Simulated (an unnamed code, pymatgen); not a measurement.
## Powder patterns of Ca3Ge with pymatgen

Aim: the powder lines of Ca3Ge, from the structure by a short script. The structure is made up (other elements in a known structure type) and was relaxed with DFT (PBEsol) in that symmetry; it need not be stable.

Library: pymatgen 2026.9.24; kinematic powder X-ray diffraction, neutral independent atoms without anomalous dispersion, Lorentz-polarisation factor of an unpolarised beam without monochromator.

## Run 1: Cu Kα (mean) X-rays, λ = 1.54184 Å

File run.py:

```python
from pymatgen.analysis.diffraction.xrd import XRDCalculator
from pymatgen.core import Lattice, Structure

s = Structure.from_spacegroup(
    "Pm-3m", Lattice.cubic(4.79526),
    ["Ge", "Ca"],
    [[0, 0, 0],
     [0.5, 0.5, 0]], tol=1e-3)
print(s.composition.formula, "|", len(s), "sites | density %.3f g/cm^3" % s.density)
calc = XRDCalculator(wavelength="CuKa", debye_waller_factors={"Ge": 0.95, "Ca": 1.34})
pat = calc.get_pattern(s, two_theta_range=(0, 145))
from math import pi
print("  2theta        Q        d        I  hkl")
for tt, d, i, hkls in zip(pat.x, pat.d_hkls, pat.y, pat.hkls):
    if i >= 0.1:
        print(f"{tt:8.3f} {2 * pi / d:8.4f} {d:8.4f} {i:8.2f}  " + " ".join("(" + " ".join(map(str, h["hkl"])) + ")x%d" % h["multiplicity"] for h in hkls))
```

```console
$ python run.py
```

```text
Ca3 Ge1 | 4 sites | density 2.905 g/cm^3
  2theta        Q        d        I  hkl
  18.503   1.3103   4.7953     7.68  (1 0 0)x6
  26.283   1.8530   3.3908     6.87  (1 1 0)x12
  32.336   2.2695   2.7685   100.00  (1 1 1)x8
  37.511   2.6206   2.3976    47.82  (2 0 0)x6
  42.137   2.9299   2.1445     4.15  (2 1 0)x24
  46.382   3.2095   1.9577     3.18  (2 1 1)x24
  54.094   3.7061   1.6954    27.81  (2 2 0)x12
  57.672   3.9309   1.5984     2.09  (3 0 0)x6 (2 2 1)x24
  61.113   4.1435   1.5164     1.40  (3 1 0)x24
  64.444   4.3457   1.4458    29.24  (3 1 1)x24
  67.685   4.5390   1.3843     8.12  (2 2 2)x8
  70.852   4.7243   1.3300     0.89  (3 2 0)x24
  73.960   4.9027   1.2816     1.57  (3 2 1)x48
  80.042   5.2412   1.1988     3.32  (4 0 0)x6
  83.037   5.4025   1.1630     1.14  (4 1 0)x24 (3 2 2)x24
  86.012   5.5591   1.1303     0.78  (4 1 1)x24 (3 3 0)x12
  88.977   5.7114   1.1001     9.51  (3 3 1)x24
  91.939   5.8598   1.0723     8.69  (4 2 0)x24
  94.907   6.0045   1.0464     0.84  (4 2 1)x48
  97.887   6.1458   1.0224     0.40  (3 3 2)x24
 103.923   6.4191   0.9788     6.74  (4 2 2)x24
 106.996   6.5515   0.9591     0.44  (5 0 0)x6 (4 3 0)x24
 110.120   6.6812   0.9404     1.03  (4 3 1)x48 (5 1 0)x24
 113.309   6.8085   0.9228     8.24  (5 1 1)x24 (3 3 3)x8
 119.939   7.0561   0.8905     1.00  (4 3 2)x48 (5 2 0)x24
 123.419   7.1768   0.8755     0.67  (5 2 1)x48
 130.855   7.4121   0.8477     3.28  (4 4 0)x12
 134.897   7.5270   0.8347     0.72  (5 2 2)x24 (4 4 1)x24
 139.247   7.6402   0.8224     0.77  (5 3 0)x24 (4 3 3)x24
 144.020   7.7518   0.8105    16.20  (5 3 1)x48
```

Time and hardware: 1.4 s on 4 threads of Arm Neoverse V1, on a shared host, peak memory 0.17 GiB.

30 lines are printed; the strongest is 111 at 32.34° (d = 2.768 Å).

## Run 2

Changes to run.py:

```diff
@@ -10,2 +10,2 @@
-calc = XRDCalculator(wavelength="CuKa", debye_waller_factors={"Ge": 0.95, "Ca": 1.34})
-pat = calc.get_pattern(s, two_theta_range=(0, 145))
+calc = XRDCalculator(wavelength="CuKa1", debye_waller_factors={"Ge": 40.0, "Ca": 40.0})
+pat = calc.get_pattern(s, two_theta_range=(5, 80))
@@ -15 +15 @@
-    if i >= 0.1:
+    if i >= 0.5:
```

```console
$ python run.py
```

```text
Ca3 Ge1 | 4 sites | density 2.905 g/cm^3
  2theta        Q        d        I  hkl
  18.487   1.3103   4.7953    40.80  (1 0 0)x6
  26.261   1.8530   3.3908    15.45  (1 1 0)x12
  32.309   2.2695   2.7685   100.00  (1 1 1)x8
  37.479   2.6206   2.3976    20.56  (2 0 0)x6
  42.101   2.9299   2.1445     0.71  (2 1 0)x24
```

Run time: 1.4 s on 4 threads of Arm Neoverse V1, on a shared host, peak memory 0.17 GiB.

What went wrong?

The fault: Debye-Waller factor far too large. B = 40 Å² means r.m.s. displacements of 0.71 Å, past melting; high-angle lines vanish. This output isn't the pattern of the compound under the conditions meant.

**Reading.** The cell of run 1 is cubic, Pm-3m. In the true structure no condition holds for general hkl: the lattice is primitive. The space group sets no further condition on zones or rows. Absences alone leave P23, Pm-3, P432, P-43m and Pm-3m; intensities must choose among them.

[Logs are printed without paths, hosts, clocks, repeated set-up lines and the standing remarks that a program may print on its own settings, such as how far it seeks lower states.]

[A formula made up here can match a known compound.]
